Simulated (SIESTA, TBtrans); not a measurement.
# 2,7-naphthalenedithiolate between adatoms on two Al(111) faces, 3 x 3 cell: electron transport, part 2 of 2

Aim: how much does the transmission of 2,7-naphthalenedithiolate between adatoms on two Al(111) faces, 3 x 3 cell hang on the level of theory, and what does each level cost? The current runs along the third cell vector; the first and last atoms are layers of the leads.

SIESTA 5.4.2 and TBtrans 5.4.2; PBE, numerical atomic orbitals (DZP), PseudoDojo norm-conserving files converted to PSML; other levels are named step by step (the session's first sound run).

So far. Step 2 (The electrode): SIESTA lists orbital radii in bohr. The longest on the lead's atoms, 7.97 bohr, is 4.22 Å, so two such orbitals overlap up to 8.43 Å; the nearest atoms of layers two apart are 9.47 Å apart. The projectors of the pseudopotentials let the Hamiltonian reach a little farther than the overlap. Step 3 (The junction at zero bias, case PBE, DZP): This run is periodic; the leads' self-energies come in only at the next step.

### 4. T(E) at 0 V, case PBE, DZP

This step: PBE, numerical atomic orbitals (DZP), PseudoDojo norm-conserving files converted to PSML; Hamiltonian of the periodic cell between leads' self-energies (TBtrans 5.4.2).

With the Hamiltonian fixed, the transmission follows on an energy grid along the real axis; no further self-consistency is needed.

TBT.fdf

```
TS.Voltage 0 eV
TBT.HS DEV.TSHS
%block TBT.k
  4 0 0 0.0
  0 4 0 0.0
  0 0 1 0.0
%endblock TBT.k
%block TBT.Contour.line
  from -1.02 eV to 1.02 eV
  delta 0.04 eV
  method mid-rule
%endblock TBT.Contour.line
TBT.T.Bulk true
TBT.DOS.Gf true
TBT.T.Eig 3
TBT.Elecs.Eta 0.0001 eV
%include DEV.fdf
```

Command:

```
$ OMP_NUM_THREADS=1 mpirun -n 4 tbtrans TBT.fdf > dzp.tbt0.out
```

What it wrote:

```text
[set-up: chosen lines alone; mixer, timer, moment and ruler lines and repeats of a warning are left out throughout]
                           *  WELCOME TO TBtrans  *
reinit: Reading from file TBT.fdf
reinit: System Label: DEV
tbt: Number of transport k-points = 10
tbt: Electronic temperature (reference)             =  300.0000 K
tbt: No applied bias
tbt:           >> Electrodes <<
tbt: >> Left
tbt:   Chemical shift                               =    0.000000 eV
tbt:   Electronic temperature                       =  300.000000 K
tbt:   Electrode self-energy imaginary Eta          =  0.1000E-03 eV
tbt: >> Right
tbt:   Chemical shift                               =    0.000000 eV
tbt:   Electronic temperature                       =  300.000000 K
tbt:   Electrode self-energy imaginary Eta          =  0.1000E-03 eV
ts:              >> TBtrans contour <<
 Left principal cell is extending out with 3456 elements:
    Atom 19 connects with atom 2
    Orbital 245 connects with orbital 24
    Hamiltonian value: |H(245,17574)|@R=2 =  0.108E-06 eV
    Overlap          :  S(245,17574)|@R=2 =   0.00
 Right principal cell is extending out with 3456 elements:
    Atom 2 connects with atom 19
    Orbital 24 connects with orbital 245
    Hamiltonian value: |H(24,26570)|@R=-2 =  0.108E-06 eV
    Overlap          :  S(24,26570)|@R=-2 =   0.00
Region (38): [A]-device
  [ 28 -- 65 ]
  [ 1 -- 27 ]
  [ 28 -- 38 ]
  [ 66 -- 92 ]
  [ 45 -- 65 ]
Region (3): [TRI] device region
tbt: [memory] sum of electrode and sparse: 62.899 MB
tbt: Estimated file size of DEV.TBT.nc: 2.259 MB
[...]
Currents (ensure entire Fermi function window):
Left -> Right, V [V] / I [A]:  0.00000     V /  0.00000     A
Left -> Right, V [V] / P [W]:  0.00000     V /  0.00000     W
```

It took 8.6 min on 4 MPI ranks of Arm Neoverse V2, shared host; peak memory 0.54 GiB.

This step gave:

```
transmission at the Fermi level : 0.005225
open channels of the lead       : 12.06
conductance                     : 0.005732 G₀
```

One spin. The transmission by energy, zero at the Fermi level:

| energy (eV) | transmission |
| --- | --- |
| -1.000 | 0.0107 |
| -0.920 | 0.00787 |
| -0.880 | 0.00708 |
| -0.800 | 0.00614 |
| -0.720 | 0.00572 |
| -0.640 | 0.00566 |
| -0.600 | 0.00551 |
| -0.520 | 0.00513 |
| -0.440 | 0.00578 |
| -0.400 | 0.00672 |
| -0.360 | 0.00535 |
| -0.320 | 0.00503 |
| -0.240 | 0.00492 |
| -0.160 | 0.00520 |
| -0.120 | 0.00551 |
| -0.040 | 0.00628 |
| 0.000 | 0.00523 |
| 0.040 | 0.00601 |
| 0.120 | 0.00561 |
| 0.160 | 0.00579 |
| 0.240 | 0.00626 |
| 0.320 | 0.00667 |
| 0.360 | 0.00700 |
| 0.440 | 0.00704 |
| 0.520 | 0.00752 |
| 0.600 | 0.00834 |
| 0.640 | 0.00889 |
| 0.720 | 0.0103 |
| 0.800 | 0.0121 |
| 0.880 | 0.0145 |
| 0.920 | 0.0159 |
| 1.000 | 0.0196 |

At the mean Fermi level; k in fractions of b1, b2. Transmission by k:

| k1 | k2 | weight | t |
| --- | --- | --- | --- |
| -0.25 | -1.20e-17 | 0.125 | 0.005247 |
| 0 | 0 | 0.0625 | 0.008687 |
| 0.5 | 2.40e-17 | 0.0625 | 0.002449 |
| -0.25 | 0.25 | 0.125 | 0.006492 |
| 0 | 0.25 | 0.125 | 0.006224 |
| 0.25 | 0.25 | 0.125 | 0.004303 |
| 0.5 | 0.25 | 0.125 | 0.005234 |
| -0.25 | 0.5 | 0.125 | 0.005111 |
| 0 | 0.5 | 0.0625 | 0.005115 |
| 0.5 | 0.5 | 0.0625 | 0.002126 |

One spin. Table of open channels of the lead by energy, zero at the Fermi level:

| energy (eV) | open channels of the lead |
| --- | --- |
| -1.000 | 11.3 |
| -0.920 | 12.1 |
| -0.800 | 12.1 |
| -0.720 | 11.3 |
| -0.600 | 12.1 |
| -0.520 | 10.9 |
| -0.440 | 10.9 |
| -0.320 | 10.9 |
| -0.240 | 11.7 |
| -0.160 | 12.4 |
| -0.040 | 12.1 |
| 0.000 | 12.1 |
| 0.040 | 12.1 |
| 0.160 | 11.3 |
| 0.240 | 12.4 |
| 0.320 | 12.1 |
| 0.440 | 12.1 |
| 0.520 | 12.4 |
| 0.600 | 12.4 |
| 0.720 | 12.4 |
| 0.800 | 13.9 |
| 0.920 | 14.7 |
| 1.000 | 15.1 |

The eigenchannel transmission by energy, zero at the Fermi level:

| energy (eV) | channel 1 | channel 2 | channel 3 |
| --- | --- | --- | --- |
| -1.000 | 0.00815 | 0.00208 | 4.2e-4 |
| -0.920 | 0.00538 | 0.00198 | 5.0e-4 |
| -0.800 | 0.00385 | 0.00170 | 5.7e-4 |
| -0.720 | 0.00366 | 0.00148 | 5.7e-4 |
| -0.600 | 0.00375 | 0.00123 | 5.1e-4 |
| -0.520 | 0.00350 | 0.00116 | 4.5e-4 |
| -0.440 | 0.00407 | 0.00133 | 3.7e-4 |
| -0.320 | 0.00360 | 0.00109 | 3.4e-4 |
| -0.240 | 0.00337 | 0.00123 | 3.1e-4 |
| -0.160 | 0.00348 | 0.00141 | 3.0e-4 |
| -0.040 | 0.00451 | 0.00145 | 3.2e-4 |
| 0.000 | 0.00348 | 0.00141 | 3.2e-4 |
| 0.040 | 0.00419 | 0.00147 | 3.4e-4 |
| 0.160 | 0.00376 | 0.00173 | 2.8e-4 |
| 0.240 | 0.00389 | 0.00206 | 2.9e-4 |
| 0.320 | 0.00408 | 0.00230 | 2.8e-4 |
| 0.440 | 0.00442 | 0.00231 | 3.0e-4 |
| 0.520 | 0.00473 | 0.00247 | 3.2e-4 |
| 0.600 | 0.00543 | 0.00260 | 3.1e-4 |
| 0.720 | 0.00736 | 0.00265 | 3.1e-4 |
| 0.800 | 0.00895 | 0.00280 | 3.5e-4 |
| 0.920 | 0.0126 | 0.00286 | 3.8e-4 |
| 1.000 | 0.0162 | 0.00299 | 4.0e-4 |

The conductance is 0.00573 G0. The largest eigenchannels at the Fermi level pass 0.0035, 0.0014 and 3.2e-4 (means over the transverse mesh). By hand: With G0 = 2e²/h = 77.48 µS, G = 0.00573 × 77.48 µS = 0.444 µS, a resistance of 2.25 MΩ a cell.

### 5. The junction at zero bias, case basis SZP

This step: PBE, numerical atomic orbitals (SZP), PseudoDojo norm-conserving files converted to PSML; periodic run of the junction (SIESTA 5.4.2).

Changed here: basis SZP. A smaller basis is cheaper as a rule and a larger one more complete; the conductance shows what that is worth. The electrode was run again at this level first.

DEV.fdf

```
SystemLabel DEV
NumberOfAtoms 92
NumberOfSpecies 4
%block ChemicalSpeciesLabel
  1 13 Al
  2 16 S
  3 1 H
  4 6 C
%endblock ChemicalSpeciesLabel
LatticeConstant 1.0 Ang
%block LatticeVectors
  8.570134 0.000000 0.000000
  4.285067 7.421954 0.000000
  0.000000 0.000000 30.171009
%endblock LatticeVectors
AtomicCoordinatesFormat Ang
%block AtomicCoordinatesAndAtomicSpecies
  0.000000 0.000000 1.166248 1
  1.428356 2.473985 1.166248 1
  2.856711 4.947969 1.166248 1
  2.856711 0.000000 1.166248 1
  4.285067 2.473985 1.166248 1
  5.713423 4.947969 1.166248 1
  5.713423 0.000000 1.166248 1
  7.141778 2.473985 1.166248 1
  8.570134 4.947969 1.166248 1
  1.428356 0.824662 3.498743 1
  2.856711 3.298646 3.498743 1
  4.285067 5.772631 3.498743 1
  4.285067 0.824662 3.498743 1
  5.713423 3.298646 3.498743 1
  7.141778 5.772631 3.498743 1
  7.141778 0.824662 3.498743 1
  8.570134 3.298646 3.498743 1
  9.998490 5.772631 3.498743 1
  2.856711 1.649323 5.831238 1
  4.285067 4.123308 5.831238 1
  5.713423 6.597292 5.831238 1
  5.713423 1.649323 5.831238 1
  7.141778 4.123308 5.831238 1
  8.570134 6.597292 5.831238 1
  8.570134 1.649323 5.831238 1
  9.998490 4.123308 5.831238 1
  11.426846 6.597292 5.831238 1
  4.285067 2.473985 7.930483 1
  6.281854 2.078037 8.764681 2
  8.731311 3.488959 9.385494 3
[... 56 atom lines left out ...]
  5.713423 1.649323 29.004762 1
  7.141778 4.123308 29.004762 1
  8.570134 6.597292 29.004762 1
  8.570134 1.649323 29.004762 1
  9.998490 4.123308 29.004762 1
  11.426846 6.597292 29.004762 1
%endblock AtomicCoordinatesAndAtomicSpecies
XC.Functional GGA
XC.Authors PBE
PAO.BasisSize SZP
PAO.EnergyShift 0.01 Ry
PAO.SplitNorm 0.15
Mesh.Cutoff 250 Ry
ElectronicTemperature 300 K
Spin non-polarized
MaxSCFIterations 200
SCF.MustConverge true
SCF.DM.Tolerance 0.0001
SCF.H.Tolerance 0.001 eV
SCF.Mixer.Method Pulay
SCF.Mixer.Weight 0.05
SCF.Mixer.History 10
WriteMullikenPop 1
%block kgrid.MonkhorstPack
  4 0 0 0.0
  0 4 0 0.0
  0 0 2 0.0
%endblock kgrid.MonkhorstPack
%block TS.Elecs
  Left
  Right
%endblock TS.Elecs
%block TS.Elec.Left
  HS ELEC.TSHS
  DM-init bulk
  chemical-potential Left
  semi-inf-direction -A3
  electrode-position 1
  bulk true
  Eta 0.0001 eV
  Out-of-core false
  tbt.Out-of-core false
%endblock TS.Elec.Left
%block TS.Elec.Right
  HS ELEC.TSHS
  DM-init bulk
  chemical-potential Right
  semi-inf-direction +A3
  electrode-position end -1
  bulk true
  Eta 0.0001 eV
  Out-of-core false
  tbt.Out-of-core false
%endblock TS.Elec.Right
%block TS.ChemPots
  Left
  Right
%endblock TS.ChemPots
%block TS.ChemPot.Left
  mu V/2
  contour.eq
    begin
      C-Left
      T-Left
    end
%endblock TS.ChemPot.Left
%block TS.Contour.C-Left
  part circle
  from -40.0 eV + V/2 to -10 kT + V/2
  points 25
  method g-legendre
%endblock TS.Contour.C-Left
%block TS.Contour.T-Left
  part tail
  from prev to inf
  points 10
  method g-fermi
%endblock TS.Contour.T-Left
%block TS.ChemPot.Right
  mu -V/2
  contour.eq
    begin
      C-Right
      T-Right
    end
%endblock TS.ChemPot.Right
%block TS.Contour.C-Right
  part circle
  from -40.0 eV - V/2 to -10 kT - V/2
  points 25
  method g-legendre
%endblock TS.Contour.C-Right
%block TS.Contour.T-Right
  part tail
  from prev to inf
  points 10
  method g-fermi
%endblock TS.Contour.T-Right
TS.Elecs.Neglect.Principal true
TS.Contours.Eq.Pole 2.5 eV
%block TS.Contours.nEq
  neq
%endblock TS.Contours.nEq
%block TS.Contour.nEq.neq
  part line
  from -|V|/2 - 5 kT to |V|/2 + 5 kT
  delta 0.02 eV
  method mid-rule
%endblock TS.Contour.nEq.neq
SaveElectrostaticPotential true
DM.UseSaveDM true
SolutionMethod diagon
TS.HS.Save true
```

Command:

```
$ OMP_NUM_THREADS=1 mpirun -n 4 siesta DEV.fdf > szp.scf0.out
```

What it wrote:

```text
[...]
initatomlists: Number of atoms, orbitals, and projectors:     92   798  1478
siesta: k-grid: Number of k-points = 23
Attempting to read DM from file... Failed...
InitMesh: MESH = 72 x 72 x 288 = 1492992
[...]
iscf     Eharris(eV)        E_KS(eV)     FreeEng(eV)     dDmax    Ef(eV) dHmax(eV)
[...]
scf:   17    -6949.961470    -6949.961447    -6950.031623  0.000191 -4.582845  0.002452
   scf:   18    -6949.961450    -6949.961448    -6950.031624  0.000030 -4.582853  0.001937
   scf:   19    -6949.961446    -6949.961447    -6950.031625  0.000039 -4.583093  0.002621
   scf:   20    -6949.961449    -6949.961448    -6950.031626  0.000039 -4.582983  0.000913
[...]
SCF Convergence by DM+H criterion
max |DM_out - DM_in|         :     0.0000388456
max |H_out - H_in|      (eV) :     0.0009134190
SCF cycle converged after 20 iterations
siesta:         Total =   -6949.961448
siesta:         Fermi =      -4.582983
dhscf: Vacuum level (max, mean) =    0.489213    0.094538 eV
Job completed
```

It took 6 min on 4 MPI ranks; peak memory 2 GiB.

This step gave:

- free energy: -6950.0316 eV
- Fermi energy: -4.583 eV
- orbitals: 798
- lead step: 0.3938 eV

Counted from each run's Fermi level, the end layer's on-site energies lie 0.39 eV from those of the bulk electrode, which is much: features of T(E) can be displaced by as much. The largest force on an atom between the electrode layers is 2.4 eV/Å, so this geometry lies well off its minimum at this level.

### 6. T(E) at 0 V, case basis SZP

This step: PBE, numerical atomic orbitals (SZP), PseudoDojo norm-conserving files converted to PSML; Hamiltonian of the periodic cell between leads' self-energies (TBtrans 5.4.2).

TBT.fdf is that of step 4.

Command:

```
$ OMP_NUM_THREADS=1 mpirun -n 4 tbtrans TBT.fdf > szp.tbt0.out
```

What it wrote:

```text
[set-up: chosen lines alone; mixer, timer, moment and ruler lines and repeats of a warning are left out throughout]
                           *  WELCOME TO TBtrans  *
reinit: Reading from file TBT.fdf
reinit: System Label: DEV
tbt: Number of transport k-points = 10
tbt: Electronic temperature (reference)             =  300.0000 K
tbt: No applied bias
tbt:           >> Electrodes <<
tbt: >> Left
tbt:   Chemical shift                               =    0.000000 eV
tbt:   Electronic temperature                       =  300.000000 K
[...]
Overlap          :  S(169,12166)|@R=2 =   0.00
 Right principal cell is extending out with 3456 elements:
    Atom 2 connects with atom 19
    Orbital 16 connects with orbital 169
    Hamiltonian value: |H(16,18394)|@R=-2 =  0.108E-06 eV
    Overlap          :  S(16,18394)|@R=-2 =   0.00
Region (38): [A]-device
  [ 28 -- 65 ]
  [ 1 -- 27 ]
  [ 28 -- 38 ]
  [ 66 -- 92 ]
  [ 45 -- 65 ]
Region (3): [TRI] device region
tbt: [memory] sum of electrode and sparse: 36.684 MB
tbt: Estimated file size of DEV.TBT.nc: 1.576 MB
[...]
Currents (ensure entire Fermi function window):
Left -> Right, V [V] / I [A]:  0.00000     V /  0.00000     A
Left -> Right, V [V] / P [W]:  0.00000     V /  0.00000     W
```

Wall time 3 min (4 MPI ranks); peak memory 0.37 GiB.

This step gave:

| Item | Value |
| --- | --- |
| transmission at the Fermi level | 0.004688 |
| conductance | 0.004973 G₀ |

One spin. Table of transmission by energy, zero at the Fermi level:

| energy (eV) | transmission |
| --- | --- |
| -1.000 | 0.00282 |
| -0.920 | 0.00268 |
| -0.880 | 0.00268 |
| -0.800 | 0.00271 |
| -0.720 | 0.00276 |
| -0.640 | 0.00287 |
| -0.600 | 0.00288 |
| -0.520 | 0.00292 |
| -0.440 | 0.00403 |
| -0.360 | 0.00384 |
| -0.320 | 0.00371 |
| -0.240 | 0.00380 |
| -0.160 | 0.00390 |
| -0.120 | 0.00414 |
| -0.040 | 0.00465 |
| 0.000 | 0.00469 |
| 0.040 | 0.00554 |
| 0.120 | 0.00609 |
| 0.160 | 0.00654 |
| 0.240 | 0.00808 |
| 0.320 | 0.00925 |
| 0.360 | 0.0105 |
| 0.440 | 0.0128 |
| 0.520 | 0.0168 |
| 0.600 | 0.0237 |
| 0.640 | 0.0290 |
| 0.720 | 0.0458 |
| 0.800 | 0.0843 |
| 0.880 | 0.182 |
| 0.920 | 0.288 |
| 1.000 | 0.770 |

The conductance is 0.00497 G0, 13 % under that of the case PBE, DZP. The largest eigenchannels at the Fermi level pass 0.0033, 0.0011 and 2.7e-4 (means over the transverse mesh).

### 7. Levels compared

This step: transmission of one junction over levels of basis, functional and code, with cost (SIESTA post-processed).

The levels are set side by side. They share one geometry, unless a row names other leads, so they differ by the settings that each row names.

Times from shared hosts. Ladder, by row:

| level | program | T at E_F, sum over listed spins | conductance (G0) | r.m.s. of T(E) from the first row | core-minutes, all zero-bias steps |
| --- | --- | --- | --- | --- | --- |
| PBE, DZP | TBtrans | 0.005225 | 0.005732 | 0 | 99.46 |
| basis SZP | TBtrans | 0.004688 | 0.004973 | 0.133 | 37.61 |

1e-10 stands for smaller values and for energies where a level's lead has no channel. Transmission against energy, zero at the Fermi level:

| energy (eV) | PBE, DZP | basis SZP |
| --- | --- | --- |
| -1.000 | 0.0107 | 0.00282 |
| -0.920 | 0.00787 | 0.00268 |
| -0.800 | 0.00614 | 0.00271 |
| -0.720 | 0.00572 | 0.00276 |
| -0.600 | 0.00551 | 0.00288 |
| -0.520 | 0.00513 | 0.00292 |
| -0.440 | 0.00578 | 0.00403 |
| -0.400 | 0.00672 | 0.00446 |
| -0.320 | 0.00503 | 0.00371 |
| -0.240 | 0.00492 | 0.00380 |
| -0.160 | 0.00520 | 0.00390 |
| -0.040 | 0.00628 | 0.00465 |
| 0.000 | 0.00523 | 0.00469 |
| 0.040 | 0.00601 | 0.00554 |
| 0.160 | 0.00579 | 0.00654 |
| 0.240 | 0.00626 | 0.00808 |
| 0.320 | 0.00667 | 0.00925 |
| 0.440 | 0.00704 | 0.0128 |
| 0.520 | 0.00752 | 0.0168 |
| 0.600 | 0.00834 | 0.0237 |
| 0.720 | 0.0103 | 0.0458 |
| 0.800 | 0.0121 | 0.0843 |
| 0.920 | 0.0159 | 0.288 |
| 1.000 | 0.0196 | 0.770 |

### 8. Outcome

```
conductance, PBE, DZP  : 0.00573 G₀
conductance, basis SZP : 0.00497 G₀
```

**Reading.** The conductance is 0.00573 G0 by PBE, DZP and spans 0.00497 (basis SZP) to 0.00573 G0 (PBE, DZP) over the 2 levels of the ladder counted here; side tests aren't counted. So the choice matters moderately. Among rungs that give a conductance the cost spans 38 to 99 core-minutes on shared hosts, where costs within about 30 % count as alike and the number of cycles enters too; no other level comes within 10 % of the conductance by PBE, DZP. The geometry stands as built, unrelaxed; at zero bias the first case bears forces up to 1.8 eV/Å on atoms away from the electrode layers. Semilocal functionals misplace molecular levels, as a rule towards the Fermi level. The lower face lies in the electrode layer itself and is given the bulk Hamiltonian, with no screening layer, which is a rough treatment of that surface. The linkage is of meta or cross-conjugated type, where π paths interfere destructively near mid-gap; the depth of such a dip hangs strongly on the Hamiltonian. In the case basis SZP T(E) doesn't run one way near the Fermi level; it lies from 0.0046 to 0.0059 within 0.08 eV. The transverse mesh and the energy step were not refined, so the conductance is not shown to be converged. Of the session's 7 records, 1 is not shown: repeated electrode runs and relaxations, cycles of the same form as earlier ones, some side tests of settings, or summaries that rest on unsound runs.

[Logs are printed without paths, hosts, clocks, repeated set-up lines and the standing remarks that a program may print on its own settings, such as how far it seeks lower states.]

[Hosts, paths, dates, database ids (printed as entryN), source tags and the programs' standing remarks are cut or masked in the printed files.]

[The hand estimate by Mott's formula is printed only where it lies within 25 % of the full integral.]
